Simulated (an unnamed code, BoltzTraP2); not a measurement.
**HgGeS2 (invented, CuAu-ordered zincblende type): band edges, effective masses and transport**

Wanted: the gap, valleys, effective masses and constant-relaxation-time transport of HgGeS2 (invented, CuAu-ordered zincblende type).

Calculated with the unnamed code; DFT PBE, scalar-relativistic, plane waves, PAW.

## Step 1: Set-up

The structure is tetragonal, space group P-4m2 (No. 115). Conventional cell: a = 3.821 Å, b = 3.821 Å, c = 5.404 Å, α = 90.00°, β = 90.00°, γ = 90.00°. Nearest to Hg lie 4 S at 2.34 Å. Ge has 4 S at 2.34 Å nearest. S has 2 Hg at 2.34 Å and 2 Ge at 2.34 Å nearest. Farther neighbours and most contacts between anions are not listed.

## Step 2: A first look on a coarse mesh

A coarse mesh with broad smearing shows cheaply whether there is a gap and how far the cell is from rest. The later settings follow from it.

input.yaml reads:

```yaml
crystal:
  lattice:
    - [3.8212, 0.0, 0.0]
    - [0.0, 3.8212, 0.0]
    - [0.0, 0.0, 5.404]
  atoms:
    - { symbol: Hg, position: [0.0, 0.0, 0.0] }
    - { symbol: Ge, position: [0.5, 0.5, 0.5] }
    - { symbol: S, position: [0.0, 0.5, 0.25] }
    - { symbol: S, position: [0.5, 0.0, 0.75] }
kpoints:
  mp_grid: { grid: [6, 6, 4] }
hamiltonian:
  xc: pbe
scf:
  occupations: { method: gaussian, width: 0.1 }
output:
  forces: true
  stress: true
  eigenvalues: true
```

The run is started by

```bash
$ dft run input.yaml --threads 2 --pin off --max-ram 5120MiB --backend cpu --events-out ev --progress --plain --runs-dir out
```

Numbers of over 12 decimals in the logs are rounded to 6 here.

What it wrote:

```text
Engine: dft, aarch64-unknown-linux-gnu
Pseudopotentials: kind: paw
Pseudopotential: Hg, paw, valence charge 20, recommended cutoff 420 eV (normal), Hg.paw
Pseudopotential: Ge, paw, valence charge 14, recommended cutoff 420 eV (normal), Ge.paw
Pseudopotential: S, paw, valence charge 6, recommended cutoff 420 eV (normal), S.paw
Functional definition: PBE
  parameter kappa = 0.804
  parameter beta = 0.066725
  exchange = pbe_x(kappa = kappa, mu = beta*pi^2/3)
  correlation = pbe_c(beta = beta)
Crystal: 4 atoms, lattice volume = 78.907 Å³
Basis set: ecut = 420 eV, 1523 PW (Γ), exchange–correlation on 54×54×80 points (8 copies of the dense FFT grid, shifted against one another)
Bands: 28, of which v1, the nominal top of the filled ones, is band 23 counted from 1 (22 counted from 0)
Symmetry: 8 space group operations
Space group: P-4m2 (ITA 115), of the structure as read, at distance tolerance 4.3e-5 Å
k-points: 30 of 144 (time reversal used)
Non-local potential: Hg, projectors of the file, l = 0: 3, l = 1: 2, l = 2: 2, l = 3: 1
Non-local potential: Ge, projectors of the file, l = 0: 2, l = 1: 2, l = 2: 3, l = 3: 1
Non-local potential: S, projectors of the file, l = 0: 2, l = 1: 2, l = 2: 2
PAW form: soft (Blöchl's): semilocal exchange-correlation on the pseudo side does not see the compensation charge
PAW one-centre angular grid: Hg, 590 points (default); XC on 64 Gauss nodes
PAW one-centre angular grid: Ge, 590 points (default); XC on 64 Gauss nodes
PAW one-centre angular grid: S, 110 points (default); XC on 64 Gauss nodes
Initial density: superposition of atomic densities (neutral atoms: chi_scale 0, normalization atom), corrected by the library's trained network
Initial wavefunctions: pseudopotential atomic-orbital guess
Functional: x = pbe(κ = 0.804, μ = 0.219515), c = pbe(β = 0.066725)
SCF iter   1: F=—  HF=-19910.429235 eV  |F-HF|=—  |Δ(HF+E_count)|=         —  Δρ=5.58e-3  dr2=2.68e-2  ethr=1.77e-3  ⟨swp⟩=5.3  Hψ=3488  notcnv=0
preconditioner: auto → LDOS  [metal: Δε(μ)=0.027 eV  Ē_g=15.316 eV  σ=0.100 eV  W_gap=0.15  n_scr=20 (ndim 8)  ℏωp=25.8 eV  f_vac=0.015  D(μ)=1.52/eV (n_scr^D=6)  β→1.0]
SCF iter   2: F=—  HF=-19910.422508 eV  |F-HF|=—  |Δ(HF+E_count)|=   6.73e-3  Δρ=1.68e-3  dr2=1.41e-3  ethr=5.82e-5  ⟨swp⟩=2.0  Hψ=1522  notcnv=0
SCF iter   3: F=—  HF=-19910.422666 eV  |F-HF|=—  |Δ(HF+E_count)|=   1.58e-4  Δρ=9.58e-4  dr2=6.31e-4  ethr=3.07e-6  ⟨swp⟩=2.0  Hψ=1514  notcnv=0  defer=1
SCF iter   4: F=—  HF=-19910.422234 eV  |F-HF|=—  |Δ(HF+E_count)|=   4.32e-4  Δρ=3.69e-4  dr2=1.05e-4  ethr=1.37e-6  ⟨swp⟩=2.0  Hψ=1388  notcnv=0  defer=1
SCF iter   5: F=—  HF=-19910.422187 eV  |F-HF|=—  |Δ(HF+E_count)|=   4.65e-5  Δρ=8.93e-5  dr2=8.38e-6  ethr=2.29e-7  ⟨swp⟩=2.1  Hψ=1472  notcnv=0  defer=1
SCF iter   6: F=—  HF=-19910.422219 eV  |F-HF|=—  |Δ(HF+E_count)|=   3.20e-5  Δρ=2.63e-5  dr2=7.48e-7  ethr=1.82e-8  ⟨swp⟩=2.0  Hψ=1395  notcnv=0  defer=1
SCF iter   7: F=-19910.422219 eV  HF=-19910.422219 eV  |F-HF|=2.39e-8  |Δ(HF+E_count)|=   2.91e-7  Δρ=6.22e-6  dr2=3.39e-8  ethr=2.17e-10  ⟨swp⟩=8.2  Hψ=3895  notcnv=0
SCF 1 converged in 7 iterations: F = -19910.422219 eV  dr2 = 3.39e-8
  greatest PAW one-centre occupation: 1.000 electrons in one spin orbital (limit 2), on the Hg atom at site 0 (counted from 0), in its partial waves of l = 0
SCF converged after 7 iterations
Free energy (F): -19910.422219 eV
Harris-Foulkes:  -19910.422219 eV  (|F-HF|=2.39e-8)
Internal energy: -19910.415034 eV  (E = F + TS)
E sigma→0 (E₀):  -19910.418626 eV
Entropy (-TS):   -0.007185 eV (-1.796 meV/atom)
Fermi energy:    11.935236 eV
--- Per-component energies (eV) ---
  E_band       = -562.072384
  E_kinetic    = 942.892186
  E_local      = -5776.847963  (includes V_loc(G=0)·N_el)
  E_nonlocal   = 544.839989
  E_hartree    = 2494.202810
  E_xc         = -496.429767
  E_vxc        = -509.875516  (∫ρ·V_xc dr)
  E_paw        = -13158.568668  (= ΣΔE_a)
  E_vpaw       = -751.487212  (= ΣTr[D̂ρ^β])
  E_aug_tail   = 0.001194  (compensation charges beyond the density's cutoff)
  E_ewald      = -4460.504814
  E_smearing   = -0.007185  (= −TS)
  E_closure    = 0.000000  (closes the sum)
  Σ components = -19910.422219   (vs F -19910.422219, Δ=0.00e0)
--- Forces (eV/Å), atoms counted from 1 ---
  atom   1  Hg    -0.00000000     0.00000000     0.00000000
  atom   2  Ge     0.00000000     0.00000000     0.00000000
  atom   3  S      0.00000000     0.00000000     0.79177177
  atom   4  S     -0.00000000     0.00000000    -0.79177177
  max |Σ_I F_I| component: 0.00e0 eV/Å
--- Stress (GPa, compression-positive) ---
       31.189336       0.000000      -0.000000
        0.000000      31.189336       0.000000
       -0.000000       0.000000      28.897100
  P = ⅓ Tr σ = 30.4253 GPa (304.253 kbar)
--- Band table (eV; the first three rows and the last of 30) ---
  k-point 0: bands = [... 19 lower, 9.0881, 9.2106, 9.5582, 9.5582, 11.5964, 12.3238, 13.9138, 13.9138, ... 1 higher]
  k-point 1: bands = [... 19 lower, 7.4292, 9.0125, 9.0125, 10.5921, 11.4879, 12.6986, 14.3701, 14.6029, ... 1 higher]
  k-point 2: bands = [... 19 lower, 6.6321, 8.4251, 8.4251, 11.0321, 11.3520, 13.7067, 13.8650, 15.4408, ... 1 higher]
  k-point 29: bands = [... 19 lower, 5.7286, 6.0317, 6.2680, 12.2214, 13.9073, 13.9073, 15.3111, 16.5788, ... 1 higher]
```

Wall time 2.6 s (2 threads of Arm Neoverse V2, shared host); peak memory 0.34 GiB; 5 s of CPU time.

In the SCF lines HF is the Harris–Foulkes energy and dr2 the Hartree energy of the density residual, in eV; the loop may stop once dr2 is under the threshold and the program's other checks hold. Hψ counts applications of the Hamiltonian.

This step gave:

| Item | Value |
| --- | --- |
| free energy | -19910.4222 eV |
| energy at zero smearing | -19910.4186 eV |
| smearing term TS | 0.007185 eV |
| pressure | 30.43 GPa |
| energy per atom | -4977.6047 eV |
| volume per atom | 19.73 Å³ |
| gap on the ground-state mesh | 0 eV |

Force by atom:

| atom | x (eV/Å) | y (eV/Å) | z (eV/Å) | size |
| --- | --- | --- | --- | --- |
| Hg1 | 0.000 | 0.000 | 0.000 | 0.000 |
| Ge2 | 0.000 | 0.000 | 0.000 | 0.000 |
| S3 | 0.000 | 0.000 | 0.792 | 0.792 |
| S4 | 0.000 | 0.000 | -0.792 | 0.792 |

The cell starts compressed (30.4 GPa), and the mesh shows no gap.

## Step 3: Rough relaxation

The start is far from rest, so a rough relaxation on the coarse mesh comes first.

Edit input.yaml of step 2 so:

```diff
@@ -20 +20,6 @@
   eigenvalues: true
+relax:
+  adjacent_minimum: "off"
+  f_tol: 0.05
+  max_steps: 80
+  cell: { stress_tol: 0.5 }
```

What it wrote:

```text
[...]
Crystal: 4 atoms, lattice volume = 78.907 Å³
Basis set: ecut = 420 eV, 1523 PW (Γ), exchange–correlation on 54×54×80 points (8 copies of the dense FFT grid, shifted against one another)
Bands: 28, of which v1, the nominal top of the filled ones, is band 23 counted from 1 (22 counted from 0)
Symmetry: 8 space group operations
[...]
k-points: 30 of 144 (time reversal used)
[...]
SCF iter   1: F=—  HF=-19910.429235 eV  |F-HF|=—  |Δ(HF+E_count)|=         —  Δρ=5.58e-3  dr2=2.68e-2  ethr=1.77e-3  ⟨swp⟩=5.3  Hψ=3488  notcnv=0
[...]
SCF iter   7: F=-19910.422219 eV  HF=-19910.422219 eV  |F-HF|=2.39e-8  |Δ(HF+E_count)|=   2.91e-7  Δρ=6.22e-6  dr2=3.39e-8  ethr=2.17e-10  ⟨swp⟩=8.2  Hψ=3895  notcnv=0
SCF 1 converged in 7 iterations: F = -19910.422219 eV  dr2 = 3.39e-8
[...]
relax step   1: F+E_penalty+E_count = -19910.42221903 eV  Δ(F+E_penalty+E_count) = +0.000e0 eV  max|allowed force component| = 7.918e-1 eV/Å  Δτ_max = 0.0000 Å  P = +30.425 GPa  Ω = 78.907 Å³  (7 SCF iters, dr2 threshold 1.00e-7 eV, accepted)
Crystal: 4 atoms, lattice volume = 90.607 Å³
Basis set: ecut = 420 eV, 1779 PW (Γ), exchange–correlation on 54×54×80 points (8 copies of the dense FFT grid, shifted against one another)
[...]
iter 1 solved again at ethr=2.98e-4 eV; its pass at ethr=3.10e-3 eV (dr2=1.37e-1 eV) is discarded
[...]
SCF iter   7: F=-19911.980069 eV  HF=-19911.980068 eV  |F-HF|=3.86e-8  |Δ(HF+E_count)|=   1.47e-7  Δρ=1.04e-5  dr2=6.38e-8  ethr=8.70e-10  ⟨swp⟩=8.2  Hψ=3870  notcnv=0
SCF 2 converged in 7 iterations: F = -19911.980069 eV  dr2 = 6.38e-8
relax step   2: F+E_penalty+E_count = -19911.98006853 eV  Δ(F+E_penalty+E_count) = -1.558e0 eV  max|allowed force component| = 9.486e-2 eV/Å  Δτ_max = 0.0312 Å  P = +13.363 GPa  Ω = 90.607 Å³  energy of the carried Pulay correction = -2.343e-3 eV  (7 SCF iters, dr2 threshold 4.00e-7 eV, accepted)
Crystal: 4 atoms, lattice volume = 102.259 Å³
Basis set: ecut = 420 eV, 1951 PW (Γ), exchange–correlation on 54×54×80 points (8 copies of the dense FFT grid, shifted against one another)
[...]
SCF iter   7: F=-19912.599206 eV  HF=-19912.599205 eV  |F-HF|=2.49e-7  |Δ(HF+E_count)|=   4.60e-6  Δρ=1.17e-5  dr2=1.54e-7  ethr=8.70e-10  ⟨swp⟩=8.6  Hψ=4068  notcnv=0
SCF 3 converged in 7 iterations: F = -19912.599206 eV  dr2 = 1.54e-7
relax step   3: F+E_penalty+E_count = -19912.59920572 eV  Δ(F+E_penalty+E_count) = -6.191e-1 eV  max|allowed force component| = 1.189e-1 eV/Å  Δτ_max = 0.0261 Å  P = +4.021 GPa  Ω = 102.259 Å³  energy of the carried Pulay correction = -4.379e-3 eV  (7 SCF iters, dr2 threshold 4.00e-7 eV, accepted)
[...]
relax step   4: F+E_penalty+E_count = -19912.68567040 eV  Δ(F+E_penalty+E_count) = -8.646e-2 eV  max|allowed force component| = 1.715e-3 eV/Å  Δτ_max = 0.0237 Å  P = +0.470 GPa  Ω = 108.448 Å³  energy of the carried Pulay correction = -5.359e-3 eV  (6 SCF iters, dr2 threshold 4.00e-7 eV, accepted)
[...]
relax step   5: F+E_penalty+E_count = -19912.68712296 eV  Δ(F+E_penalty+E_count) = -1.453e-3 eV  max|allowed force component| = 4.508e-3 eV/Å  Δτ_max = 0.0021 Å  P = +0.024 GPa  Ω = 109.340 Å³  energy of the carried Pulay correction = -5.495e-3 eV  (5 SCF iters, dr2 threshold 4.00e-7 eV, accepted)
[...]
relax step   6: F+E_penalty+E_count = -19912.71857855 eV  Δ(F+E_penalty+E_count) = -3.146e-2 eV  max|allowed force component| = 3.393e-3 eV/Å  Δτ_max = 0.0000 Å  P = +0.628 GPa  Ω = 109.340 Å³  stress off target by 6.44e-1 GPa  SCF on the basis re-selected at this cell (its energy is not comparable with the rows above)  (7 SCF iters)
[...]
relax step   7: F+E_penalty+E_count = -19912.72122100 eV  Δ(F+E_penalty+E_count) = -2.642e-3 eV  max|allowed force component| = 3.907e-3 eV/Å  Δτ_max = 0.0007 Å  P = +0.089 GPa  Ω = 110.598 Å³  energy of the carried Pulay correction = -1.664e-4 eV  (5 SCF iters, dr2 threshold 4.00e-7 eV, accepted)
[...]
SCF iter   6: F=-19912.721373 eV  HF=-19912.721373 eV  |F-HF|=7.96e-9  |Δ(HF+E_count)|=   4.90e-9  Δρ=7.37e-7  dr2=1.02e-9  ethr=8.70e-12  ⟨swp⟩=4.2  Hψ=2668  notcnv=0
SCF 8 converged in 6 iterations: F = -19912.721373 eV  dr2 = 1.02e-9
relax step   8: F+E_penalty+E_count = -19912.72137272 eV  Δ(F+E_penalty+E_count) = -1.517e-4 eV  max|allowed force component| = 3.896e-3 eV/Å  Δτ_max = 0.0000 Å  P = +0.087 GPa  Ω = 110.598 Å³  stress off target by 9.01e-2 GPa  SCF on the basis re-selected at this cell (its energy is not comparable with the rows above)  (6 SCF iters)
[...]
SCF converged after 6 iterations
Free energy (F): -19912.721373 eV
[...]
Internal energy: -19912.720309 eV  (E = F + TS)
E sigma→0 (E₀):  -19912.720841 eV
Entropy (-TS):   -0.001064 eV (-0.266 meV/atom)
Fermi energy:    6.470677 eV
[...]
--- Forces (eV/Å), atoms counted from 1 ---
  atom   1  Hg    -0.00000000     0.00000000    -0.00000000
  atom   2  Ge     0.00000000    -0.00000000     0.00000000
  atom   3  S     -0.00000000     0.00000000     0.00389551
  atom   4  S     -0.00000000     0.00000000    -0.00389551
  max |Σ_I F_I| component: 7.63e-17 eV/Å
--- Stress (GPa, compression-positive) ---
        0.090063      -0.000000       0.000000
       -0.000000       0.090063       0.000000
        0.000000       0.000000       0.081257
  P = ⅓ Tr σ = 0.0871 GPa (0.871 kbar)
--- Band table (eV; the first three rows and the last of 30) ---
  k-point 0: bands = [... 19 lower, 3.2593, 4.7614, 4.8522, 4.8522, 7.0630, 7.2020, 8.9777, 8.9777, ... 1 higher]
  k-point 1: bands = [... 19 lower, 2.8959, 4.5560, 4.5560, 5.3599, 6.9783, 7.4487, 9.3005, 9.3005, ... 1 higher]
  k-point 2: bands = [... 19 lower, 3.1295, 4.2086, 4.2086, 5.7839, 6.8437, 7.8538, 9.3851, 9.6514, ... 1 higher]
  k-point 29: bands = [... 19 lower, 2.6064, 2.6064, 3.0286, 6.4721, 8.9182, 8.9182, 9.1621, 11.0965, ... 1 higher]
--- Relaxed structure (6 steps of the walk, 6 accepted, 2 SCFs on fresh bases) ---
  F+E_penalty+E_count = -19912.72137272 eV   max|allowed force component| = 3.896e-3 eV/Å   (the final SCF, on the basis selected at the relaxed cell)
  cell:  # Å, volume = 110.5979 Å³
    - [4.300507, 0, 0]
    - [0, 4.300507, 0.0]
    - [0, 0.0, 5.980090]
  atoms:
    - { symbol: Hg, position: [0, 0, 0] }
    - { symbol: Ge, position: [0.5, 0.5, 0.500000] }
    - { symbol: S, position: [0, 0.5, 0.246022] }
    - { symbol: S, position: [0.5, 0, 0.753978] }
```

Wall time 25 s (2 threads); peak memory 0.4 GiB; 50 s of CPU time.

The steps of the relaxation:

| step | energy less that of the first step (eV) | largest force component (eV/Å) | pressure (GPa) | volume (Å³) |
| --- | --- | --- | --- | --- |
| 1 | 0.0000 | 0.7918 | 30.43 | 78.91 |
| 2 | -1.5579 | 0.0949 | 13.36 | 90.61 |
| 3 | -2.1770 | 0.1189 | 4.02 | 102.26 |
| 4 | -2.2635 | 0.0017 | 0.47 | 108.45 |
| 5 | -2.2649 | 0.0045 | 0.02 | 109.34 |
| 6* | -2.2964 | 0.0034 | 0.63 | 109.34 |
| 7 | -2.2990 | 0.0039 | 0.09 | 110.60 |
| 8* | -2.2992 | 0.0039 | 0.09 | 110.60 |

Relaxation steps marked * repeat the geometry before them on a plane-wave basis chosen anew for their cell, so energy and pressure can jump there.

The run keeps the 8 symmetry operations that it works with, so distortions that break them were not tested.

| cell as run | before | after | change |
| --- | --- | --- | --- |
| a (Å) | 3.821 | 4.301 | +12.5 % |
| b (Å) | 3.821 | 4.301 | +12.5 % |
| c (Å) | 5.404 | 5.980 | +10.7 % |
| volume (Å³/atom) | 19.73 | 27.65 | +40.2 % |

The atoms that moved most (Å, as changes of fractional coordinates times the final cell):

| atom | dx | dy | dz | length |
| --- | --- | --- | --- | --- |
| S4 | 0.000 | 0.000 | 0.024 | 0.024 |
| S3 | 0.000 | 0.000 | -0.024 | 0.024 |

Numbers from this step:

```yaml
free_energy: -19912.7214 eV
energy_at_zero_smearing: -19912.7208 eV
smearing_term_ts: 0.001064 eV
pressure: 0.08713 GPa
energy_per_atom: -4978.1802 eV
volume_per_atom: 27.65 Å³
gap_on_the_ground_state_mesh: 0.04408 eV, by band count; the smearing spans it, so the run counts as metallic
```

The relaxation ends with a largest force component of 0.0039 eV/Å and a pressure of 0.09 GPa.

## Step 4: Relaxing the structure, k-mesh 10×10×8, smearing width 0.1 eV

Band edges move by tens of meV for each per cent of volume, so cell and ions are relaxed before anything is read from the bands.

input.yaml, the sections that differ from step 3:

```yaml
crystal:
  lattice:
    - [4.3005066956, 0.0, 0.0]
    - [0.0, 4.3005066956, 0.0]
    - [0.0, 0.0, 5.9800900696]
  atoms:
    - { symbol: Hg, position: [0.0, 0.0, 0.0] }
    - { symbol: Ge, position: [0.5, 0.5, 0.5] }
    - { symbol: S, position: [0.0, 0.5, 0.2460223936] }
    - { symbol: S, position: [0.5, 0.0, 0.7539776064] }
kpoints:
  mp_grid: { grid: [10, 10, 8] }
relax:
  adjacent_minimum: "off"
  f_tol: 0.005
  max_steps: 80
  cell: { stress_tol: 0.05 }
# hamiltonian, scf, output: as in step 3
```

What it wrote:

```text
[...]
Crystal: 4 atoms, lattice volume = 110.598 Å³
Basis set: ecut = 420 eV, 2147 PW (Γ), exchange–correlation on 60×60×80 points (8 copies of the dense FFT grid, shifted against one another)
Bands: 28, of which v1, the nominal top of the filled ones, is band 23 counted from 1 (22 counted from 0)
Symmetry: 8 space group operations
[...]
--- Relaxed structure (2 steps of the walk, 2 accepted, 1 SCFs on fresh bases) ---
[...]
cell:  # Å, volume = 110.8488 Å³
    - [4.303005, 0, 0]
    - [0, 4.303005, 0]
    - [1.0573700135663652e-19, 0, 5.986701]
  atoms:
    - { symbol: Hg, position: [0, 0.0, 0] }
    - { symbol: Ge, position: [0.5, 0.5, 0.5] }
    - { symbol: S, position: [0, 0.5, 0.245725] }
    - { symbol: S, position: [0.5, 0, 0.754275] }
[key lines of the parts left out:]
SCF converged after 7 iterations
Free energy (F): -19912.722661 eV
Fermi energy:    6.465134 eV
P = ⅓ Tr σ = -0.0121 GPa (-0.121 kbar)
```

It took 41 s on 2 threads; peak memory 0.55 GiB.

The steps of the relaxation:

| step | energy less that of the first step (eV) | largest force component (eV/Å) | pressure (GPa) | volume (Å³) |
| --- | --- | --- | --- | --- |
| 1 | 0.0000 | 0.0087 | 0.09 | 110.60 |
| 2 | 0.0000 | 0.0012 | -0.01 | 110.85 |
| 3* | -0.0001 | 0.0012 | -0.01 | 110.85 |

Relaxation steps marked * repeat the geometry before them on a plane-wave basis chosen anew for their cell, so energy and pressure can jump there.

The run keeps the 8 symmetry operations that it works with, so distortions that break them were not tested.

| conventional cell, symmetrised | before | after | change |
| --- | --- | --- | --- |
| a (Å) | 4.301 | 4.303 | +0.1 % |
| b (Å) | 4.301 | 4.303 | +0.1 % |
| c (Å) | 5.980 | 5.987 | +0.1 % |
| volume (Å³/atom) | 27.65 | 27.71 | +0.2 % |

Final coordinates:

```xyz
4
Lattice="4.3030 0.0000 0.0000 0.0000 4.3030 0.0000 0.0000 0.0000 5.9867" Properties=species:S:1:pos:R:3 pbc="T T T"
Hg    0.0000    0.0000    0.0000
Ge    2.1515    2.1515    2.9934
S     0.0000    2.1515    1.4711
S     2.1515    0.0000    4.5156
```

This step gave:

```yaml
free_energy: -19912.7227 eV
energy_at_zero_smearing: -19912.7224 eV
pressure: -0.01207 GPa
energy_per_atom: -4978.1806 eV
volume_per_atom: 27.71 Å³
vbm_k: -0.5, -0.5, -0.5
cbm_k: 0, -0.5, -0.5
gap_on_the_ground_state_mesh: 0.05286 eV
direct_gap_on_the_ground_state_mesh: 1.060 eV
```

Between step 3 and this run (k-mesh 10×10×8 and other force threshold) the value for the gap on the ground-state mesh moves from 0.0441 eV to 0.0529 eV.

## Step 5: Relaxation, k-mesh 8×8×6, smearing width 0.01 eV

input.yaml, the sections that differ from step 4:

```yaml
crystal:
  lattice:
    - [4.3030045636, 0.0, 0.0]
    - [0.0, 4.3030045636, 0.0]
    - [0.0, 0.0, 5.9867007593]
  atoms:
    - { symbol: Hg, position: [0.0, 0.0, 0.0] }
    - { symbol: Ge, position: [0.5, 0.5, 0.5] }
    - { symbol: S, position: [0.0, 0.5, 0.2457247746] }
    - { symbol: S, position: [0.5, 0.0, 0.7542752254] }
kpoints:
  mp_grid: { grid: [8, 8, 6] }
scf:
  occupations: { method: gaussian, width: 0.01 }
# hamiltonian, output, relax: as in step 4
```

What it wrote:

```text
[...]
Crystal: 4 atoms, lattice volume = 110.849 Å³
Basis set: ecut = 420 eV, 2149 PW (Γ), exchange–correlation on 60×60×90 points (8 copies of the dense FFT grid, shifted against one another)
Bands: 28, of which v1, the nominal top of the filled ones, is band 23 counted from 1 (22 counted from 0)
Symmetry: 8 space group operations
[...]
k-points: 60 of 384 (time reversal used)
[...]
--- Relaxed structure (1 steps of the walk, 1 accepted, 1 SCFs on fresh bases) ---
[...]
cell:  # Å, volume = 110.8488 Å³
    - [4.3030045636, 0.0, 0.0]
    - [0.0, 4.3030045636, 0.0]
    - [0.0, 0.0, 5.9867007593]
  atoms:
    - { symbol: Hg, position: [0.0, 0.0, 0.0] }
    - { symbol: Ge, position: [0.5, 0.5, 0.5] }
    - { symbol: S, position: [0.0, 0.5, 0.2457247746] }
    - { symbol: S, position: [0.5, 0.0, 0.7542752254] }
[key lines of the parts left out:]
SCF converged after 5 iterations
Free energy (F): -19912.722366 eV
Fermi energy:    6.461200 eV
P = ⅓ Tr σ = -0.0089 GPa (-0.089 kbar)
```

Run time: 16 s. Hardware: 2 threads; peak memory 0.45 GiB; 32 s of CPU time.

Little changed from the start: no atom moved by 0.005 Å and no cell edge by 0.1 %.

This step gave:

```
free energy                  : -19912.7224 eV
pressure                     : -0.008880 GPa
gap on the ground-state mesh : 0.05132 eV
```

For the gap on the ground-state mesh, step 4 gave 0.0529 eV; this run, with k-mesh 8×8×6 and smearing width 0.01 eV, gives 0.0513 eV.

(Part 1 of 3 ends here.)

[Launcher and loader lines and one remark on files are left out of these logs.]

[Logs are printed without paths, hosts, clocks, repeated set-up lines and the standing remarks that a program may print on its own settings, such as how far it seeks lower states.]

[Hosts, paths, dates, database ids (printed as entryN), source tags and the programs' standing remarks are cut or masked in the printed files.]
